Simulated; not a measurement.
## Simulated STM of CN on graphene, other site

What would an STM show on CN on graphene, other site at several biases?

Program: an electronic-structure code. Level of theory: plane-wave DFT, r2SCAN-D4, built-in PAW, in the first sound run; inputs show where later runs differ. Results are calculated unless marked as measured.

### 1. Starting point

The cell holds 34 atoms: 33 C and 1 N. Its edges and angles: a = 9.868 Å, b = 9.868 Å, c = 21.235 Å, α = 90.0°, β = 90.0°, γ = 120.0°. Vacuum lies along c.

### 2. Relaxation

The structure is relaxed first, because levels and dipoles at a surface follow the positions of the outer atoms.

input.yaml

```yaml
crystal:
  lattice:
    - [9.868, 0.0, 0.0]
    - [-4.934, 8.5459386845, 0.0]
    - [0.0, 0.0, 21.234799]
  atoms:
    - { symbol: C, position: [0.08333333, 0.16666667, 0.4002863413] }
    - { symbol: C, position: [0.08333333, 0.41666667, 0.4002863413] }
    - { symbol: C, position: [0.08333333, 0.66666667, 0.4002863413] }
    - { symbol: C, position: [0.08333333, 0.91666667, 0.4002863413] }
    - { symbol: C, position: [0.16666667, 0.08333333, 0.4002863413] }
    - { symbol: C, position: [0.16666667, 0.33333333, 0.4002863413] }
    - { symbol: C, position: [0.16666667, 0.58333333, 0.4002863413] }
    - { symbol: C, position: [0.16666667, 0.83333333, 0.4002863413] }
    - { symbol: C, position: [0.33333333, 0.16666667, 0.4002863413] }
    - { symbol: C, position: [0.33333333, 0.41666667, 0.4002863413] }
    - { symbol: C, position: [0.33333333, 0.66666667, 0.4002863413] }
    - { symbol: C, position: [0.33333333, 0.91666667, 0.4002863413] }
    - { symbol: C, position: [0.41666667, 0.08333333, 0.4002863413] }
    - { symbol: C, position: [0.41666667, 0.33333333, 0.4002863413] }
    - { symbol: C, position: [0.41666667, 0.58333333, 0.4002863413] }
    - { symbol: C, position: [0.41666667, 0.83333333, 0.4002863413] }
    - { symbol: C, position: [0.58333333, 0.16666667, 0.4002863413] }
    - { symbol: C, position: [0.58333333, 0.41666667, 0.4002863413] }
    - { symbol: C, position: [0.58333333, 0.66666667, 0.4002863413] }
    - { symbol: C, position: [0.58333333, 0.91666667, 0.4002863413] }
    - { symbol: C, position: [0.66666667, 0.08333333, 0.4002863413] }
    - { symbol: C, position: [0.66666667, 0.33333333, 0.4002863413] }
    - { symbol: C, position: [0.66666667, 0.58333333, 0.4002863413] }
    - { symbol: C, position: [0.66666667, 0.83333333, 0.4002863413] }
    - { symbol: C, position: [0.83333333, 0.16666667, 0.4002863413] }
    - { symbol: C, position: [0.83333333, 0.41666667, 0.4002863413] }
    - { symbol: C, position: [0.83333333, 0.66666667, 0.4002863413] }
    - { symbol: C, position: [0.83333333, 0.91666667, 0.4002863413] }
    - { symbol: C, position: [0.91666667, 0.08333333, 0.4002863413] }
    - { symbol: C, position: [0.91666667, 0.33333333, 0.4002863413] }
    - { symbol: C, position: [0.91666667, 0.58333333, 0.4002863413] }
    - { symbol: C, position: [0.91666667, 0.83333333, 0.4002863413] }
    - { symbol: C, position: [0.1666666667, 0.0833333333, 0.5462731246], spin: 1.0 }
    - { symbol: "N", position: [0.1666666667, 0.0833333333, 0.5997136587] }
magnetization:
  spin_polarized: true
kpoints:
  mp_grid: { grid: [4, 4, 1] }
hamiltonian:
  xc: r2scan
  dispersion: d4
scf:
  occupations: { method: fermi_dirac, width: 0.1 }
  convergence: { dr2_threshold: 1.0e-08 }
efield:
  axis: 3
  dipole_correction: true
  ramp_position: 0.97
  ramp_width: 0.06
relax:
  f_tol: 0.015
  max_steps: 90
  constraints: [{ sites: [0] }]
output:
  write_potential: true
  write_density: true
  volumetric_format: npy
```

Run with:

```console
> dft run input.yaml --threads 4 --pin off --max-ram 12288MiB --backend cpu --events-out ev --progress --plain --runs-dir out
```

Numbers of over 12 decimals in the logs are rounded to 6 here.

Output:

```text
Warning: crystal.symmetry: narrowed to the stabiliser of the relax constraints — unitary ops 6 → 2; lowered at sites 0, 3, 8 (the operations that carried what is held of a site onto what its image site leaves free; the constrained walk keeps no symmetry that its constraints do not admit)
Engine: dft, aarch64-unknown-linux-gnu
Pseudopotentials: kind: paw
Pseudopotential: C, paw, valence charge 4, recommended cutoff 500 eV (meta_gga), C.paw
Pseudopotential: N, paw, valence charge 5, recommended cutoff 500 eV (meta_gga), N.paw
Functional definition: r2SCAN
  parameter k0 = 0.174
  parameter k1 = 0.065
  parameter a1 = 4.9479
  exchange = r2scan_x(k0 = k0, k1 = k1, a1 = a1)
  correlation = r2scan_c
Crystal: 34 atoms, lattice volume = 1790.759 Å³
Basis set: ecut = 500 eV, 45491 PW (Γ), exchange–correlation on 288×288×640 points (64 copies of the dense FFT grid, shifted against one another)
Bands: 103, of which v1, the nominal top of the filled ones, is band 69 counted from 1 (68 counted from 0)
Symmetry: 2 space group operations
k-points: 7 of 16 (time reversal used)
Non-local potential: C, projectors of the file, l = 0: 2, l = 1: 2, l = 2: 1
Non-local potential: N, projectors of the file, l = 0: 2, l = 1: 2, l = 2: 1
PAW form: soft (Blöchl's): semilocal exchange-correlation on the pseudo side does not see the compensation charge
PAW frozen core: C, regenerated for the run's functional (the file was generated under x = pbe(κ = 0.804, μ = 0.219515), c = pbe(β = 0.066725))
PAW frozen core: N, regenerated for the run's functional (the file was generated under x = pbe(κ = 0.804, μ = 0.219515), c = pbe(β = 0.066725))
PAW one-centre angular grid: C, 302 points (default); XC on 239 of its mesh's 2573 points in the sphere
PAW one-centre angular grid: N, 302 points (default); XC on 160 Gauss nodes
Starting moments: Σ|m| = 1 μB on 1 of 34 sites
Initial wavefunctions: pseudopotential atomic-orbital guess
Functional: x = r2scan, c = r2scan; τ floored in thin density (d = 2e-4 eV/Å³)
SCF iter   1: F=—  HF=-8700.788841 eV  |F-HF|=—  |Δ(HF+E_count)|=         —  Δρ=2.78e-2 (↑2.60e-2 ↓2.78e-2)  dr2=4.63e1  dr2_τ=2.48e0  dr2_m=2.45e-1  M=0.007 μB ∫|m|=0.325 μB  β_m=0.30  ethr=3.10e-3  p=0.000 e·Å  D=1.06e-8 V/Å  ΔV_dip=-0.00 eV  dr2_dipole=7.07e-1  V_vac-E_F(+/−)=9.18/9.18 eV  ⟨swp⟩=9.7  Hψ=8577  notcnv=0  defer=179
efield: sawtooth ramp at fractional position 0.9700 (set: `efield.ramp_position`, or a place that a band, a saddle search or an elastic batch's reference lends), width 0.0600; the density the first Hamiltonian is built on has a dipole p = 0.000 e·Å; the dipole correction subtracts the counter field D = 1.06e-8 V/Å, which shifts the + side's vacuum level by -0.00 eV against the − side's; the planar-averaged density in the ramp window peaks in size at 5.0e-8 e/Å³
preconditioner: auto → Resta (q_TF=auto, 1.778 Å⁻¹)  ε∞=1.4  [insulator: Δε(μ)=0.409 eV  Ē_g=16.644 eV  σ=0.100 eV  W_gap=0.59  n_scr=174 (ndim 8)  ℏωp=10.2 eV  f_vac=0.755  D(μ)=1.94/eV (n_scr^D=2)  ε∞_Penn≈1.4  vacuum switching on, ρ_ref=2.0e-2 e/Å³]
spin=Collinear: Resta preconditioning applied to the charge; magnetization (m = ρ↑ − ρ↓) channel mixes plain (no charge-response kernel on spin).
SCF iter   2: F=—  HF=-8690.841946 eV  |F-HF|=—  |Δ(HF+E_count)|=    9.95e0  Δρ=1.72e-2 (↑1.66e-2 ↓1.72e-2)  dr2=1.75e1  dr2_τ=1.54e-1  dr2_m=1.95e-1  M=0.942 μB ∫|m|=1.045 μB  β_m=1.00  ethr=3.10e-3  p=-0.994 e·Å  D=-1.00e-1 V/Å  ΔV_dip=2.13 eV  dr2_dipole=8.12e-2  V_vac-E_F(+/−)=8.65/6.52 eV  ⟨swp⟩=3.0  Hψ=2794  notcnv=0  defer=366  κ⁻¹=1.0e0(r=1)
SCF iter   3: F=—  HF=-8687.301974 eV  |F-HF|=—  |Δ(HF+E_count)|=    3.54e0  Δρ=1.10e-2 (↑9.64e-3 ↓1.10e-2)  dr2=5.71e0  dr2_τ=4.79e-2  dr2_m=9.22e-2  M=0.368 μB ∫|m|=0.573 μB  β_m=0.30  ethr=3.10e-3  p=-0.613 e·Å  D=-6.20e-2 V/Å  ΔV_dip=1.32 eV  dr2_dipole=1.16e-1  V_vac-E_F(+/−)=7.72/6.40 eV  ⟨swp⟩=4.4  Hψ=3257  notcnv=0  defer=330  κ⁻¹=3.5e-1(r=2)
SCF iter   4: F=—  HF=-8686.261494 eV  |F-HF|=—  |Δ(HF+E_count)|=    1.04e0  Δρ=2.69e-3 (↑2.69e-3 ↓2.63e-3)  dr2=1.74e-1  dr2_τ=1.42e-2  dr2_m=4.45e-3  M=0.669 μB ∫|m|=0.806 μB  β_m=0.30  ethr=3.10e-3  p=-0.984 e·Å  D=-9.95e-2 V/Å  ΔV_dip=2.11 eV  dr2_dipole=5.03e-5  V_vac-E_F(+/−)=7.08/4.97 eV  ⟨swp⟩=4.1  Hψ=2687  notcnv=0  defer=358  κ⁻¹=1.9e-2(r=3)
SCF iter   5: F=—  HF=-8686.347479 eV  |F-HF|=—  |Δ(HF+E_count)|=   8.60e-2  Δρ=2.09e-3 (↑1.68e-3 ↓2.09e-3)  dr2=1.26e-1  dr2_τ=1.51e-3  dr2_m=1.36e-2  M=0.537 μB ∫|m|=0.681 μB  β_m=0.30  ethr=1.27e-4  p=-0.998 e·Å  D=-1.01e-1 V/Å  ΔV_dip=2.14 eV  dr2_dipole=6.73e-3  V_vac-E_F(+/−)=7.09/4.95 eV  ⟨swp⟩=2.1  Hψ=2303  notcnv=0  defer=358  κ⁻¹=5.9e-4(r=4)
SCF iter   6: F=—  HF=-8686.461382 eV  |F-HF|=—  |Δ(HF+E_count)|=   1.14e-1  Δρ=3.05e-3 (↑7.75e-4 ↓3.05e-3)  dr2=6.88e-1  dr2_τ=8.22e-3  dr2_m=2.89e-2  M=0.912 μB ∫|m|=1.012 μB  β_m=1.00  ethr=9.20e-5  p=-1.190 e·Å  D=-1.20e-1 V/Å  ΔV_dip=2.55 eV  dr2_dipole=6.39e-2  V_vac-E_F(+/−)=7.22/4.67 eV  ⟨swp⟩=3.6  Hψ=1846  notcnv=0  defer=352  κ⁻¹=2.7e-4(r=5)
SCF iter   7: F=—  HF=-8686.411943 eV  |F-HF|=—  |Δ(HF+E_count)|=   4.94e-2  Δρ=1.68e-3 (↑1.37e-3 ↓1.68e-3)  dr2=5.03e-1  dr2_τ=3.29e-4  dr2_m=8.80e-4  M=0.911 μB ∫|m|=1.027 μB  β_m=1.00  ethr=9.20e-5  p=-1.098 e·Å  D=-1.11e-1 V/Å  ΔV_dip=2.36 eV  dr2_dipole=4.26e-2  V_vac-E_F(+/−)=7.05/4.69 eV  ⟨swp⟩=2.8  Hψ=2493  notcnv=0  defer=346  κ⁻¹=4.9e-5(r=6)
SCF iter   8: F=—  HF=-8686.384241 eV  |F-HF|=—  |Δ(HF+E_count)|=   2.77e-2  Δρ=1.33e-3 (↑1.33e-3 ↓1.09e-3)  dr2=3.24e-1  dr2_τ=3.88e-4  dr2_m=3.08e-4  M=0.876 μB ∫|m|=1.001 μB  β_m=1.20  ethr=9.20e-5  p=-1.066 e·Å  D=-1.08e-1 V/Å  ΔV_dip=2.29 eV  dr2_dipole=2.98e-2  V_vac-E_F(+/−)=7.02/4.73 eV  ⟨swp⟩=2.0  Hψ=1455  notcnv=0  defer=346
Mixer restart at iter 8: flushing history
spin-set hold released at iteration 8 (site moments contracting): the magnetisation degrees of freedom join the quasi-Newton model from the next iteration; the mixer history was flushed
SCF iter   9: F=—  HF=-8686.476036 eV  |F-HF|=—  |Δ(HF+E_count)|=   9.18e-2  Δρ=5.68e-3 (↑8.71e-4 ↓5.68e-3)  dr2=1.44e0  dr2_τ=2.38e-2  dr2_m=1.58e-1  M=0.243 μB ∫|m|=0.454 μB  β_m=1.20  ethr=9.20e-5  p=-0.867 e·Å  D=-8.76e-2 V/Å  ΔV_dip=1.86 eV  dr2_dipole=1.22e-1  V_vac-E_F(+/−)=7.03/5.17 eV  ⟨swp⟩=3.4  Hψ=2463  notcnv=0  defer=348  κ⁻¹=1.0e0(r=1)
[...]
WARN: The output density's exchange-correlation potential varies sharply where the density is thin. Do not read a vacuum level from v_tot or v_xc, or from such a field of the output density. On a cell that repeats whose density bears no net charge and no dipole along the vacuum's axis use v_es (v_loc + v_h of the components); under efield.dipole_correction with no amplitude use v_es + v_field, which holds any externa [...]
SCF converged after 5 iterations
Stability not checked: this state was not tested for a lower state beside it, because the mixer in use, unlike msr1, does not test its closes by its own steps (another_mixer; see scf.mixing.algorithm and scf.lower_state_search)
an eigenvalue changed by more than its tolerance at an iteration that met the thresholds in force, so the SCF went on 2 times, its first undamped step at iteration 3: the last check found none over its tolerance
Magnetization: 0.5136 μB (68.7568 up, 68.2432 down)
Absolute magnetization: 0.5652 μB (∫|ρ↑−ρ↓|, with the PAW one-centre terms)
Spin contamination: 0.0135 ħ² per cell (⟨S²⟩ above its minimum at these occupations)
Per-site moments (μB) at R_I (Å): [(0.000250414, 0.587289), (-6.0691825590841526e-5, 0.587687), (-0.000125884, 0.587101), (-1.0466531399294254e-5, 0.587128), (0.000311329, 0.587220), (6.610127795321528e-5, 0.587402), (0.00010186, 0.587443), (0.000222371, 0.587101), (-1.046653139930489e-5, 0.587128), (-3.90964913876943e-5, 0.587402), (-8.450248696335881e-5, 0.587443), (0.000190632, 0.587102), (0.000222371, 0.587101),  [...]
Free energy (F): -8686.642029 eV
Harris-Foulkes:  -8686.642029 eV  (|F-HF|=1.02e-9)
Internal energy: -8686.515593 eV  (E = F + TS)
E sigma→0 (E₀):  -8686.578811 eV
Entropy (-TS):   -0.126436 eV (-3.719 meV/atom)
Fermi energy:    -3.986950 eV
Dipole field:    D = -0.087524 V/Å  (p = -0.866164 e·Å, saw-weighted, corrected)
Work function:   Φ+ = 6.8015 eV   Φ− = 4.9430 eV
Levels:          The Fermi level and band energies are counted from a zero that moves with the ramp; work functions are not
--- Per-component energies (eV) ---
  E_band       = -1754.967769
  E_kinetic    = 3099.511706
  E_local      = -59564.390702  (includes V_loc(G=0)·N_el)
  E_nonlocal   = 934.586700
  E_hartree    = 28069.797247
  E_xc         = -1606.256599
  E_vxc        = -2229.830821  (∫ρ·V_xc dr)
  E_paw        = -3455.684966  (= ΣΔE_a)
  E_vpaw       = -239.687555  (= ΣTr[D̂ρ^β])
  E_aug_tail   = 0.000185  (compensation charges beyond the density's cutoff)
  E_vtau       = 128.173514  (kinetic-family band-sum trace: ∫τ·v_τ [+ j·A + Jᵃ·Aᵃ] dr)
  E_efield     = 0.037905  (sawtooth field / dipole correction)
  E_vefield    = -22.928466  (∫n·V_field dr)
  E_ewald      = 23837.989609
  E_disp       = -1.259581  (pairwise vdW)
  E_core_change = -0.847098  (= ΣΔE_core)
  E_smearing   = -0.126436  (= −TS)
  E_closure    = -0.000000  (closes the sum)
  Σ components = -8686.642029   (vs F -8686.642029, Δ=0.00e0)
--- Forces (eV/Å), atoms counted from 1 ---
  atom   1  C     -0.00648467     0.00374393    -0.00335514
  atom   2  C     -0.00336103     0.00224049     0.00056377
  atom   3  C      0.00007396     0.00035113     0.00038039
  atom   4  C      0.00610877    -0.00765458     0.00001817
  atom   5  C     -0.00523413     0.00302193    -0.00122312
  atom   6  C      0.00344554    -0.00911095     0.00097818
  atom   7  C      0.00187340     0.00089337    -0.00046306
  atom   8  C     -0.00127010     0.00442556     0.00055124
  atom   9  C      0.00968345    -0.00146306     0.00001817
  atom  10  C      0.00328508     0.00244819    -0.00039045
  atom  11  C     -0.00145468     0.00313781     0.00009757
  atom  12  C     -0.00154301     0.00089086    -0.00289098
  atom  13  C     -0.00446769    -0.00111284     0.00055124
  atom  14  C     -0.00345888    -0.00273097     0.00076041
  atom  15  C     -0.00157651    -0.00245168     0.00036740
  atom  16  C      0.00105329    -0.00060812    -0.00074902
  atom  17  C     -0.00026711    -0.00023961     0.00038039
  atom  18  C     -0.00016391    -0.00312911    -0.00139315
  atom  19  C     -0.00067586     0.00039021    -0.00048867
  atom  20  C     -0.00344476    -0.00030912     0.00009757
  atom  21  C      0.00016302    -0.00206909    -0.00046306
  atom  22  C     -0.00231834     0.00062454     0.00017419
  atom  23  C      0.00107015    -0.00061785     0.00132535
  atom  24  C      0.00133496     0.00259113     0.00036740
  atom  25  C     -0.00362084     0.00179049     0.00056377
  atom  26  C     -0.00294117     0.00169809     0.00020794
  atom  27  C      0.00262793     0.00170651    -0.00139315
  atom  28  C     -0.00047766    -0.00406906    -0.00039045
  atom  29  C      0.00961308     0.00157155     0.00097818
  atom  30  C      0.00342309    -0.00197632     0.00009231
  atom  31  C     -0.00170003     0.00169547     0.00017419
  atom  32  C      0.00063565     0.00436097     0.00076041
  atom  33  C      0.01221397    -0.00705174    -0.00499505
  atom  34  N     -0.01222868     0.00706023     0.00889829
  max |Σ_I F_I| component: 1.11e-4 eV/Å
--- Band table (eV; the first three rows and the last of 14) ---
  k-point 0 ↑: bands = [... 65 lower, -5.7713, -5.5765, -5.5475, -5.2602, -1.4733, -1.4702, -1.4578, -0.3033, ... 30 higher]
  k-point 1 ↑: bands = [... 65 lower, -5.5835, -5.2757, -5.0470, -5.0099, -1.5436, -1.5398, -1.3022, -1.2965, ... 30 higher]
  k-point 2 ↑: bands = [... 65 lower, -5.5900, -5.2678, -4.3706, -4.3526, -2.2683, -2.2640, -0.9252, -0.8920, ... 30 higher]
  k-point 6 ↓: bands = [... 65 lower, -5.4802, -4.3742, -4.3555, -3.9805, -2.2649, -2.2648, -0.9209, -0.8953, ... 30 higher]
--- Relaxed structure (31 steps of the walk, 28 accepted, 0 SCFs on fresh bases) ---
  F+E_penalty+E_count = -8686.64202926 eV   max|allowed force component| = 1.227e-2 eV/Å
  atoms:
    - { symbol: C, position: [0.083333, 0.166667, 0.4002863413] }
    - { symbol: C, position: [0.083269, 0.416803, 0.400832] }
    - { symbol: C, position: [0.083339, 0.666999, 0.400158] }
    - { symbol: C, position: [0.083321, 0.916797, 0.399344] }
    - { symbol: C, position: [0.166626, 0.083374, 0.399455] }
    - { symbol: C, position: [0.166573, 0.333389, 0.400651] }
    - { symbol: C, position: [0.166571, 0.583519, 0.400609] }
    - { symbol: C, position: [0.166606, 0.833530, 0.399321] }
    - { symbol: C, position: [0.333203, 0.166679, 0.399344] }
    - { symbol: C, position: [0.333202, 0.416706, 0.400625] }
    - { symbol: C, position: [0.333212, 0.666860, 0.400631] }
    - { symbol: C, position: [0.333171, 0.916829, 0.399402] }
    - { symbol: C, position: [0.416470, 0.083394, 0.399321] }
    - { symbol: C, position: [0.416463, 0.333240, 0.400179] }
    - { symbol: C, position: [0.416516, 0.583440, 0.400832] }
    - { symbol: C, position: [0.416437, 0.833563, 0.400231] }
    - { symbol: C, position: [0.583001, 0.166661, 0.400158] }
    - { symbol: C, position: [0.583179, 0.416714, 0.400555] }
    - { symbol: C, position: [0.583217, 0.666783, 0.400848] }
    - { symbol: C, position: [0.583140, 0.916788, 0.400631] }
    - { symbol: C, position: [0.666481, 0.083429, 0.400609] }
    - { symbol: C, position: [0.666489, 0.333376, 0.400546] }
    - { symbol: C, position: [0.666571, 0.583429, 0.400775] }
    - { symbol: C, position: [0.666560, 0.833484, 0.400832] }
    - { symbol: C, position: [0.833197, 0.166731, 0.400832] }
    - { symbol: C, position: [0.833214, 0.416786, 0.400771] }
    - { symbol: C, position: [0.833286, 0.666821, 0.400555] }
    - { symbol: C, position: [0.833294, 0.916798, 0.400625] }
    - { symbol: C, position: [0.916611, 0.083427, 0.400651] }
    - { symbol: C, position: [0.916559, 0.333441, 0.400846] }
    - { symbol: C, position: [0.916624, 0.583511, 0.400546] }
    - { symbol: C, position: [0.916760, 0.833537, 0.400179] }
    - { symbol: C, position: [0.209839, 0.040161, 0.549388] }
    - { symbol: N, position: [0.276146, -0.026146, 0.536030] }
```

Run time: 2 h. Hardware: 4 threads of Arm Neoverse V1, shared host; peak memory 8.5 GiB.

Relaxation path (22 of 31):

```csv
step,energy less that of the first step (eV),largest force component (eV/Å)
1,0.0000,3.9559
2,-0.0763,0.0672
4,-0.0775,0.0418
5,-0.0776,0.0277
7,-0.0721,1.1330
8,-0.0777,0.0148
10,-0.0784,0.2746
11,-0.0433,2.7280
12,-0.0814,0.2053
14,-0.0929,0.4986
15,-0.1197,0.3173
17,-0.1646,0.3879
18,-0.1846,0.1221
20,-0.2285,0.1751
21,-0.2371,0.1271
22,-0.2398,0.0430
24,-0.2410,0.1603
25,-0.2416,0.1396
27,-0.2427,0.0770
28,-0.2423,0.2678
30,-0.2431,0.0178
31,-0.2432,0.0123
```

Relaxation steps 7, 11, 28 were tried and not accepted.

The atoms that moved most (Å):

```csv
atom,dx,dy,dz,length
N34,1.621,-0.936,-1.352,2.309
C33,0.639,-0.369,0.066,0.741
C13,-0.002,0.001,-0.021,0.021
C8,-0.002,0.002,-0.021,0.021
C9,-0.001,0.000,-0.020,0.020
C4,-0.001,0.001,-0.020,0.020
C12,-0.002,0.001,-0.019,0.019
C5,-0.001,0.000,-0.018,0.018
```

This step gave:

| Quantity | Value |
| --- | --- |
| energy at zero smearing | -8686.5788 eV |
| total moment | 0.5136 μB |
| work function, upper face | 6.802 eV |
| work function, lower face | 4.943 eV |
| dipole along the normal | -0.8662 e·Å |
| step between the vacuum levels | 1.859 eV |

Site moment by element, in μB:

```
element  atoms   mean  spread (r.m.s.)  least  largest
      C     33  0.003            0.018  0.000    0.105
      N      1  0.054            0.000  0.054    0.054
```

The atoms farthest from the mean of their element:

```
atom        x, y, z (Å)  site moment (μB)
 C33  1.87, 0.34, 11.67             0.105
 C17   4.93, 1.42, 8.50             0.000
  C3  -2.47, 5.70, 8.50             0.000
 C19   2.47, 5.70, 8.51             0.000
 C18   3.70, 3.56, 8.51             0.000
 C27   4.93, 5.70, 8.51             0.000
 C11   0.00, 5.70, 8.51             0.000
 C20   1.23, 7.83, 8.51             0.000
```

The relaxation took 31 steps and lowered the energy by 0.24 eV; the largest force on the free atoms ends at 0.012 eV/Å.

The work function of the upper face is 6.80 eV.

(Part 1 of 3 ends here.)

[Logs are printed without paths, hosts, clocks, repeated set-up lines and the standing remarks that a program may print on its own settings, such as how far it seeks lower states.]

[Hosts, paths, dates, database ids (printed as entryN), source tags and the programs' standing remarks are cut or masked in the printed files.]
